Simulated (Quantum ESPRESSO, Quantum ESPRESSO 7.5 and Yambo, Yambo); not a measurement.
## Beyond one shot: AlN (honeycomb monolayer)

How far does self-consistency move the gap of AlN (honeycomb monolayer)?

Calculated with Quantum ESPRESSO 7.5 and Yambo 5.3.0; PBE and many-body steps on it, plane waves.

### 1. Set-up

The cell holds 2 atoms: 1 Al and 1 N. Its edges and angles: a = 3.127 Å, b = 3.127 Å, c = 14.000 Å, α = 90.0°, β = 90.0°, γ = 120.0°. Vacuum lies along c.

The structure was relaxed with PBE. The runs that relaxed it are not among those shown.

### 2. Empty states on the mesh, 6×6×1 mesh, 59 bands

This step: Quantum ESPRESSO 7.5; DFT, PBE, plane waves, norm-conserving pseudopotentials.

The sums over transitions need many empty states on a uniform mesh; this step solves for them.

pw.in

```
&control
  calculation = 'nscf'
  prefix = 'x'
  outdir = 'o'
  pseudo_dir = 'pseudo'
/
&system
  ibrav = 0
  nat = 2
  ntyp = 2
  ecutwfc = 72.0
  nbnd = 59
  force_symmorphic = .true.
/
&electrons
  conv_thr = 1e-9
  electron_maxstep = 80
  diago_full_acc = .true.
  diago_thr_init = 5e-6
/
ATOMIC_SPECIES
  Al 26.982 Al.upf
  N 14.007 N.upf
CELL_PARAMETERS angstrom
  3.1271796065 -0.0000000001 0.0000000000
  -1.5635898031 2.7082169815 0.0000000000
  0.0000000000 0.0000000000 14.0000000000
ATOMIC_POSITIONS crystal
  Al 0.3333333333 0.6666666667 0.5000000000
  N 0.6666666667 0.3333333333 0.5000000000
K_POINTS automatic
  6 6 1 0 0 0
```

Command:

```sh
$ OMP_NUM_THREADS=1 mpirun -n 8 pw.x -nk 4 -in pw.in > pw.out
```

What it wrote:

```text
Program PWSCF v.7.5 starts

     This program is part of the open-source Quantum ESPRESSO suite
     for quantum simulation of materials; please cite
         "P. Giannozzi et al., J. Phys.:Condens. Matter 21 395502 (2009);
         "P. Giannozzi et al., J. Phys.:Condens. Matter 29 465901 (2017);
         "P. Giannozzi et al., J. Chem. Phys. 152 154105 (2020);
     in publications or presentations arising from this work. More details at

     Atomic positions and unit cell read from directory:
     o/x.save/

     Message from routine setup:
[...]
30.2282  30.4765  30.6500

          k = 0.0000 0.3849 0.0000 (  8244 PWs)   bands (ev):

[...]
25.6506  25.8085  27.0086  27.0520  27.1965  27.3338  27.9407  28.2215
    29.0065  30.4890  30.5722  31.0479  32.0306  32.0955  32.2293  32.3397
    32.9760  33.1039  33.1815

          k =-0.0000-0.5774 0.0000 (  8278 PWs)   bands (ev):

     [... further k-points ...]

     highest occupied, lowest unoccupied level (ev):    -3.1322   -0.2256

     XML data file, pseudopotentials, collected wavefunctions

=------------------------------------------------------------------------------=
   JOB DONE.
=------------------------------------------------------------------------------=
```

Run time: 3.2 s. Hardware: 8 MPI ranks of Arm Neoverse V2, shared host; peak memory 0.51 GiB; 25 s of CPU time.

This step gave:

| Quantity | Value |
| --- | --- |
| gap | 2.907 eV |
| k of the valence top | 0.3333, 0.3333, 0 |
| k of the conduction bottom | 0, 0, 0 |
| least direct gap | 3.616 eV |
| k points computed | 7 |
| lowest point of the top converged band, above the valence top | 33.78 eV |

On this mesh the gap is 2.907 eV.

The density comes from a self-consistent run that is not shown.

### 3. Conversion and set-up

This step: Yambo 5.3.0; conversion and set-up on PBE, plane waves, norm-conserving pseudopotentials.

The states are converted to the many-body program's format and the q mesh is built.

Command:

```sh
$ (cd o/x.save; p2y > p2y.log; mv SAVE ../..); yambo > setup.log
```

What it wrote:

```text
 Yambo, version 5.3.0

 [02] CORE Variables Setup
 =========================

  [02.01] Unit cells
  ==================

  Cell kind             :  HCP
  Atoms in the cell     :  Al  N
  number of Al atoms    :  1
  number of N  atoms    :  1

  List of atomic masses
  Mass of Al    :  26.98200
  Mass of N     :  14.00700

  List of atomic coordinates    : [cc]
  Al1       : -0.10650E-09   3.4119       13.228      order 1
  N1       :   2.95476   1.70593  13.22808  order 2

  Alat factors          :   5.90951   5.11779  26.45617 [a.u.]
  Direct lattice volume :  800.1307 [a.u.]
[...]
BZ  Q-points                                      :   36

 K/Q-points units:
 rlu = crystal or reduced units; cc = cartesian coordinates; iku = interal k-units

 Q [1]          [rlu]:  0.000000  0.000000  0.000000
 Q [2]          [rlu]:  0.12059E-16  0.16667       0.0000
 Q [3]          [rlu]:  0.24117E-16  0.33333       0.0000
 Q [4]          [rlu]: -0.36176E-16 -0.50000       0.0000
 Q [5]          [rlu]:  0.166667  0.166667  0.000000
 Q [6]          [rlu]:  0.166667  0.333333  0.000000
 Q [7]          [rlu]:  0.333333  0.333333  0.000000

  [03.01] X indexes
  =================

   [03.01.01] Sigma indexes
   ========================

 [06] Game Over & Game summary
```

### 4. G0W0

Now the one-shot GW correction: screening in the RPA, then the self-energy of the levels asked for.

This step: G0W0 on PBE, plane waves, norm-conserving pseudopotentials.

gw1.in

```
HF_and_locXC
gw0
dyson
ppa
em1d
rim_cut
rim_w
RandQpts= 3000000
RandGvec= 100 RL
CUTGeo= "slab z"
RandGvecW= 9 RL
EXXRLvcs= 72 Ry
VXCRLvcs= 288 Ry
Chimod= "HARTREE"
% BndsRnXp
 1 | 59 |
%
NGsBlkXp= 9.5 Ry
% LongDrXp
 1 | 1 | 0 |
%
% GbndRnge
 1 | 59 |
%
DysSolver= "n"
ExtendOut
PPAPntXp= 27.21138 eV
% QPkrange
 1 | 7 | 2 | 8 |
%
```

Command:

```sh
$ OMP_NUM_THREADS=1 mpirun -n 8 yambo -F gw1.in -J gw1 -C gw1 > gw1.log
```

What it wrote:

```text
 Yambo, version 5.3.0

 [02] CORE Variables Setup
 =========================

  [... cell, symmetries and grids as in the set-up ...]

  [02.05] Energies & Occupations
  ==============================

  [X] === General ===
  [X] Electronic Temperature                        :  0.000000  0.000000 [eV K]
  [X] Bosonic    Temperature                        :  0.000000  0.000000 [eV K]
  [X] Finite Temperature mode                       : no
  [X] El. density                                   :  0.67472E+23 [cm-3]
  [X] Fermi Level                                   : -3.132213 [eV]

  [X] === Gaps and Widths ===
  [X] Conduction Band Min                           :  2.906608 [eV]
  [X] Valence Band Max                              :  0.000000 [eV]
  [X] Filled Bands                                  :   4
  [X] Empty Bands                                   :    5   59
  [X] Direct Gap                                    :  3.616364 [eV]
  [X] Direct Gap localized at k                     :  1
  [X] Indirect Gap                                  :  2.906608 [eV]
  [X] Indirect Gap between kpts                     :   7   1
  [X] Last valence band width                       :  1.221556 [eV]
  [X] 1st conduction band width                     :  3.104217 [eV]

 [03] Transferred momenta grid and indexing
 ==========================================

 IBZ Q-points                                      :   7
 BZ  Q-points                                      :   36

 K/Q-points units:
 rlu = crystal or reduced units; cc = cartesian coordinates; iku = interal k-units

 Q [1]          [rlu]:  0.000000  0.000000  0.000000
 Q [2]          [rlu]:  0.12059E-16  0.16667       0.0000
 Q [3]          [rlu]:  0.24117E-16  0.33333       0.0000
 Q [4]          [rlu]: -0.36176E-16 -0.50000       0.0000
 Q [5]          [rlu]:  0.166667  0.166667  0.000000
 Q [6]          [rlu]:  0.166667  0.333333  0.000000
 Q [7]          [rlu]:  0.333333  0.333333  0.000000

 [04] Coloumb potential Random Integration (RIM)
 ===============================================

 Performing RIM of v_slab

  [04.01] RIM initialization
  ==========================

  * Diagonal components only detected *

  8 x (sBL volume)        :  0.068892 [a.u.]
  sBZ random points       :  3000000
  Points outside the sBZ  :  24001124
  RL volume               :  0.310012 [a.u.]
  Integrated volume       :  0.309998 [a.u.]

  [04.02] RIM integrals
  =====================

  Gamma point sphere radius             :  0.048045 [a.u.]
  Points outside the sphere             :  2398760
  [Int_sBZ(q=0) 1/q^2]*(Vol_sBZ)^(-1/3) =:  7.570297
                                 should be <:  7.795600

  Summary of Coulomb integrals for non-metallic bands |Q|[au] RIM/Bare

  Q [1] 0.100000E-4 0.971099 * Q [2] 0.204619 1.038291
  Q [5] 0.354411 1.035302 * Q [3] 0.409238 1.029725
  Q [6] 0.541371 1.019365 * Q [4] 0.613857 1.015191
  Q [7] 0.708822 1.011721
  Non-periodic chartesian directions : none
  Optical renormalization            :  26.45617 [au]
  Polarizability dimension           : length

 [05] Coloumb potential CutOffslab
 =================================

 Cut directionsZ
 Slab Cutoff:Z
 Symmetry test passed : yes

 [06] Dipoles
 ============

  [06.01] Setup: observables and procedures
  =========================================

 [07] Dynamic Dielectric Matrix (PPA)
 ====================================

 [SLK-Inversion]  Pools        :  2
 [SLK-Inversion]  BLACS grid   :  2  2

 [WR./gw1//ndb.pp]---------------------------------------------------------------
  Brillouin Zone Q/K grids (IBZ/BZ)                :    7   36    7   36
  RL vectors                                       :  10391 [WF]
  Coulomb cutoff potential                         : slab z
  Electronic Temperature                           :  0.000000 [K]
  Bosonic    Temperature                           :  0.000000 [K]
  PPA    diel. fun.  energies                      : Perdew, Burke & Ernzerhof(X)+Perdew, Burke & Ernzerhof(C)
[...]
<3|nlXC|3> = -21.15371 -0.16790E-16 <3|lXC|3> = -16.86539  0.29271E-30
 <4|nlXC|4> = -21.15371 -0.71893E-17 <4|lXC|4> = -16.86540  0.37763E-15
 <5|nlXC|5> = -3.598248  0.14418E-17 <5|lXC|5> = -6.789750  0.94408E-16
 <6|nlXC|6> = -2.004058 -0.99902E-19 <6|lXC|6> = -4.025297  0.94408E-16
 <7|nlXC|7> = -0.683720 -0.21228E-19 <7|lXC|7> = -1.572871 -0.52352E-23
[...]
Corrections @ K [2] :  [eV]
[...]
Corrections @ K [3] :  [eV]
[...]
Corrections @ K [4] :  [eV]
[...]
Corrections @ K [5] :  [eV]
[...]
Corrections @ K [6] :  [eV]
[...]
Corrections @ K [7] :  [eV]
[...]
<6|nlXC|6> = -4.396743  0.11997E-17 <6|lXC|6> = -9.319866  0.35403E-16
 <7|nlXC|7> = -2.096071 -0.77537E-19 <7|lXC|7> = -5.986390  0.47204E-16
 <8|nlXC|8> = -5.044630  0.14272E-17 <8|lXC|8> = -10.02617 -0.14161E-15

  [08.01] Hartree-Fock occupations report
  =======================================

  [Hartree-Fock] === General ===
  [Hartree-Fock] Electronic Temperature             :  0.000000  0.000000 [eV K]
  [Hartree-Fock] Bosonic    Temperature             :  0.000000  0.000000 [eV K]
  [Hartree-Fock] Finite Temperature mode            : no
  [Hartree-Fock] El. density                        :  0.67472E+23 [cm-3]
  [Hartree-Fock] Fermi Level                        : -3.132213 [eV]

  [Hartree-Fock] === Gaps and Widths ===
  [Hartree-Fock] Conduction Band Min                :  6.098110 [eV]
  [Hartree-Fock] Valence Band Max                   : -3.873487 [eV]
  [Hartree-Fock] Filled Bands                       :   4
  [Hartree-Fock] Empty Bands                        :    5   59
  [Hartree-Fock] Direct Gap                         :  11.09618 [eV]
  [Hartree-Fock] Direct Gap localized at k          :  1
  [Hartree-Fock] Indirect Gap                       :  9.971598 [eV]
  [Hartree-Fock] Indirect Gap between kpts          :   7   1
  [Hartree-Fock] Last valence band width            :  1.612100 [eV]
  [Hartree-Fock] 1st conduction band width          :  4.100072 [eV]

 [09] Dyson equation: Newton solver
 ==================================

  [09.01] RIM-W interpolation
  ===========================

  [WARNING] RIM-W works only for 2D semiconductors with slab cutoff
  Found compatible q grid: 2D
  q_min[ 1 ]:  0.16667      0.82578E-11   0.0000     [rlu]
   0.166667  0.083333  0.000000 [iku]
  q_min[ 2 ]:  0.12059E-16  0.16667       0.0000     [rlu]
   0.61541E-11  0.16667       0.0000     [iku]
  G-vectors :   9
  G-vectors loaded:   63
  Number of interpolated frequencies:  2

  Evaluating coefficients q = 0
  Evaluating coefficients q = 0

  [09.02] RIM-W integrals
  =======================

  8 x (sBL volume)        :  0.068892 [a.u.]
  sBZ random points       :  3000000
  Points outside the sBZ  :  24001124
  RL volume               :  0.310012 [a.u.]
  Integrated volume       :  0.309998 [a.u.]

  [09.03] RIM integrals
  =====================

  Comparison between head Wc = W - v averages: < Wc > [au] RIM-W/RIM

   < -Wc [Q = 1] > 0.155527E-1 0.779610E-5 * < -Wc [Q = 2] > 0.003130 0.002954
   < -Wc [Q = 3] > 0.541265E-3 0.528664E-3 * < -Wc [Q = 4] > 0.174883E-3 0.172316E-3
   < -Wc [Q = 5] > 0.800068E-3 0.778518E-3 * < -Wc [Q = 6] > 0.254895E-3 0.251423E-3
   < -Wc [Q = 7] > 0.120450E-3 0.119682E-3

  Comparison between head Wc = W - v averages: < Wc > [au] RIM-W/RIM

   < -Wc [G = 1,G`=0] > 0.155527E-1 0.779610E-5 * < -Wc [G = 2,G`=0] >-0.001805 0.000000
   < -Wc [G = 3,G`=0] >-0.001805 0.000000 * < -Wc [G = 4,G`=0] > 0.158101E-3  0.00000
   < -Wc [G = 5,G`=0] > 0.158101E-3  0.00000 * < -Wc [G = 6,G`=0] >-0.685516E-4  0.00000
   < -Wc [G = 7,G`=0] >-0.685516E-4  0.00000 * < -Wc [G = 8,G`=0] > 0.387502E-5  0.00000
   < -Wc [G = 9,G`=0] > 0.387502E-5  0.00000

 [10] G0W0 (W PPA)
 =================

 [  GW  ] Bands range     :    1   59
 [GW/PPA] G damping       :  0.100000 [eV]

 QP @ state[ 1 ] K range:   1   7
 QP @ state[ 1 ] b range:   2   8

  Sc/G bands                                       :    1   59
  Sc/G damping                                     :  0.100000 ev
  Sc bands terminator                              : no
  Sx RL components                                 :   8177

  QP @ state[ 1 ] K range                          :   1   7
  QP @ state[ 1 ] b range                          :   2   8
  GF energies kind                                 : Perdew, Burke & Ernzerhof(X)+Perdew, Burke & Ernzerhof(C)
  GF WF`s kind                                     : Perdew, Burke & Ernzerhof(X)+Perdew, Burke & Ernzerhof(C)
  Xs energies kind                                 : Perdew, Burke & Ernzerhof(X)+Perdew, Burke & Ernzerhof(C)
  Xs WF`s kind                                     : Perdew, Burke & Ernzerhof(X)+Perdew, Burke & Ernzerhof(C)

 [14] Game Over & Game summary
```

Numbers from this step:

* G0W0 gap on the mesh: 5.058 eV
* starting gap on the mesh: 2.907 eV
* k of the valence top: 0.3333, 0.3333, 0
* k of the conduction bottom: 0, 0, 0
* least direct G0W0 gap on the computed points: 5.670 eV
* Z at the valence top: 0.7905
* Z at the conduction bottom: 0.8662

The gap on the mesh goes from 2.91 eV to 5.06 eV, a correction of +2.15 eV.

### 5. evGW0, cycle 1

This step: evGW0 on PBE, plane waves, norm-conserving pseudopotentials.

gw2.in, as its differences from gw1.in of step 4:

```diff
@@ -30 +30,2 @@
 %
+GfnQPdb= "E < ./gw1/ndb.QP"
```

Command:

```sh
$ OMP_NUM_THREADS=1 mpirun -n 8 yambo -F gw2.in -J gw2,gw1_W -C gw2 > gw2.log
```

What it wrote:

```text
 Yambo, version 5.3.0

 [02] CORE Variables Setup
 =========================

  [... cell, symmetries and grids as in the set-up ...]

  [02.05] Energies & Occupations
  ==============================

  [X] === General ===
  [X] Electronic Temperature                        :  0.000000  0.000000 [eV K]
  [X] Bosonic    Temperature                        :  0.000000  0.000000 [eV K]
  [X] Finite Temperature mode                       : no
  [X] El. density                                   :  0.67472E+23 [cm-3]
  [X] Fermi Level                                   : -3.132213 [eV]

  [X] === Gaps and Widths ===
  [X] Conduction Band Min                           :  2.906608 [eV]
  [X] Valence Band Max                              :  0.000000 [eV]
  [X] Filled Bands                                  :   4
  [X] Empty Bands                                   :    5   59
  [X] Direct Gap                                    :  3.616364 [eV]
  [X] Direct Gap localized at k                     :  1
  [X] Indirect Gap                                  :  2.906608 [eV]
  [X] Indirect Gap between kpts                     :   7   1
  [X] Last valence band width                       :  1.221556 [eV]
  [X] 1st conduction band width                     :  3.104217 [eV]

 [03] Transferred momenta grid and indexing
 ==========================================

 IBZ Q-points                                      :   7
 BZ  Q-points                                      :   36

 K/Q-points units:
 rlu = crystal or reduced units; cc = cartesian coordinates; iku = interal k-units

 Q [1]          [rlu]:  0.000000  0.000000  0.000000
 Q [2]          [rlu]:  0.12059E-16  0.16667       0.0000
 Q [3]          [rlu]:  0.24117E-16  0.33333       0.0000
[...]
[G+QP] Direct Gap localized at k                  :  1
  [G+QP] Indirect Gap                               :  5.057736 [eV]
  [G+QP] Indirect Gap between kpts                  :   7   1
  [G+QP] Last valence band width                    :  1.639056 [eV]
  [G+QP] 1st conduction band width                  :  3.195165 [eV]

  [coarse-grid] Minimum Bare Gap        [ev]:  2.906608
  [coarse-grid] Minimum Gap Correction  [ev]:  2.151129

  Eqp @ K [1]
  -15.43289  -2.93391  -0.61202  -0.61185   5.05774   6.86537   6.63335   8.87091
  Eqp @ K [2]
  -15.10940  -2.14107  -2.47799  -0.88037   5.95155   7.39686   7.27201   9.59623
  Eqp @ K [3]
  -14.34611  -4.41628  -1.35433  -1.28208   7.62430   8.19431   9.08394   9.80095
  Eqp @ K [4]
  -13.87541  -5.41763  -1.56568  -0.40189   7.52443   8.67474  10.78363  11.59377
  Eqp @ K [5]
  -14.55886  -3.63591  -1.65718  -1.63906   7.23326   8.18738   8.44778   9.74262
  Eqp @ K [6]
  -13.89611  -4.90067  -2.52103  -0.46676   8.01587   9.23824  11.06777  11.07993
  Eqp @ K [7]
  -13.65907  -4.29848  -4.11550   0.00000   8.25290  10.84884  10.59937  12.11144

 [08] Dipoles
 ============

  [08.01] Setup: observables and procedures
  =========================================

 [09] Dynamic Dielectric Matrix (PPA)
 ====================================

  Sc/G bands                                       :    1   59
  Sc/G damping                                     :  0.100000 ev
  Sc bands terminator                              : no
  Sx RL components                                 :   8177

  QP @ state[ 1 ] K range                          :   1   7
  QP @ state[ 1 ] b range                          :   2   8
  GF energies kind                                 : Perdew, Burke & Ernzerhof(X)+Perdew, Burke & Ernzerhof(C)+ E < ./gw1/ndb.QP + @E Fit
  GF WF`s kind                                     : Perdew, Burke & Ernzerhof(X)+Perdew, Burke & Ernzerhof(C)
  Xs energies kind                                 : Perdew, Burke & Ernzerhof(X)+Perdew, Burke & Ernzerhof(C)
  Xs WF`s kind                                     : Perdew, Burke & Ernzerhof(X)+Perdew, Burke & Ernzerhof(C)

 [16] Game Over & Game summary
```

This step gave:

```
quasiparticle gap on the mesh                         : 5.273 eV
gap of the density functional on the mesh             : 2.907 eV
k of the valence top                                  : 0.3333, 0.3333, 0
k of the conduction bottom                            : 0, 0, 0
least direct quasiparticle gap on the computed points : 5.887 eV
Z at the valence top                                  : 0.7973
Z at the conduction bottom                            : 0.8891
```

Against G0W0 in Yambo (6×6×1 mesh, 59 bands, screening to 129.3 eV, Godby-Needs plasmon pole), the gap moves by +0.215 eV.

The program's own table gives 5.512 eV, which is too large where the input levels are shifted: this version takes Σc at the unshifted level E₀, yet steps from the shifted one. The value above is the Newton step from E₀, E₀ + Z(Σc + Σx − Vxc), rebuilt from the printed columns.

### 6. evGW0, cycle 2

The corrected levels of the last cycle go back in.

gw3.in, as its differences from gw2.in of step 5:

```diff
@@ -30,2 +30,2 @@
 %
-GfnQPdb= "E < ./gw1/ndb.QP"
+GfnQPdb= "E < ./gw2_fix/ndb.QP"
```

Command:

```sh
$ OMP_NUM_THREADS=1 mpirun -n 8 yambo -F gw3.in -J gw3,gw1_W -C gw3 > gw3.log
```

What it wrote:

```text
 Yambo, version 5.3.0

 [02] CORE Variables Setup
 =========================

  [... cell, symmetries and grids as in the set-up ...]

  [02.05] Energies & Occupations
  ==============================

  [X] === General ===
  [X] Electronic Temperature                        :  0.000000  0.000000 [eV K]
  [X] Bosonic    Temperature                        :  0.000000  0.000000 [eV K]
  [X] Finite Temperature mode                       : no
  [X] El. density                                   :  0.67472E+23 [cm-3]
[...]
Sx RL components                                 :   8177

  QP @ state[ 1 ] K range                          :   1   7
  QP @ state[ 1 ] b range                          :   2   8
  GF energies kind                                 : Perdew, Burke & Ernzerhof(X)+Perdew, Burke & Ernzerhof(C)+ E < ./gw1/ndb.QP + @E Fit+ E < ./gw2_fix/
  GF WF`s kind                                     : Perdew, Burke & Ernzerhof(X)+Perdew, Burke & Ernzerhof(C)
  Xs energies kind                                 : Perdew, Burke & Ernzerhof(X)+Perdew, Burke & Ernzerhof(C)
  Xs WF`s kind                                     : Perdew, Burke & Ernzerhof(X)+Perdew, Burke & Ernzerhof(C)

 [16] Game Over & Game summary
```

Numbers from this step:

```
quasiparticle gap on the mesh                         : 5.292 eV
gap of the density functional on the mesh             : 2.907 eV
k of the valence top                                  : 0.3333, 0.3333, 0
k of the conduction bottom                            : 0, 0, 0
least direct quasiparticle gap on the computed points : 5.909 eV
```

Against the cycle before, the gap moves by +0.019 eV.

The program's own table gives 5.550 eV, which is too large where the input levels are shifted: this version takes Σc at the unshifted level E₀, yet steps from the shifted one. The value above is the Newton step from E₀, E₀ + Z(Σc + Σx − Vxc), rebuilt from the printed columns.

[end of part 1 of 2]

[Paths, hosts, dates, memory and timing lines, banners, echoed tables and standing remarks are left out of the program output.]

[Logs are printed without paths, hosts, clocks, repeated set-up lines and the standing remarks that a program may print on its own settings, such as how far it seeks lower states.]

[Runs of the session that timed out or met a known fault of the program may be left out.]

[Hosts, paths, dates, database ids (printed as entryN), source tags and the programs' standing remarks are cut or masked in the printed files.]
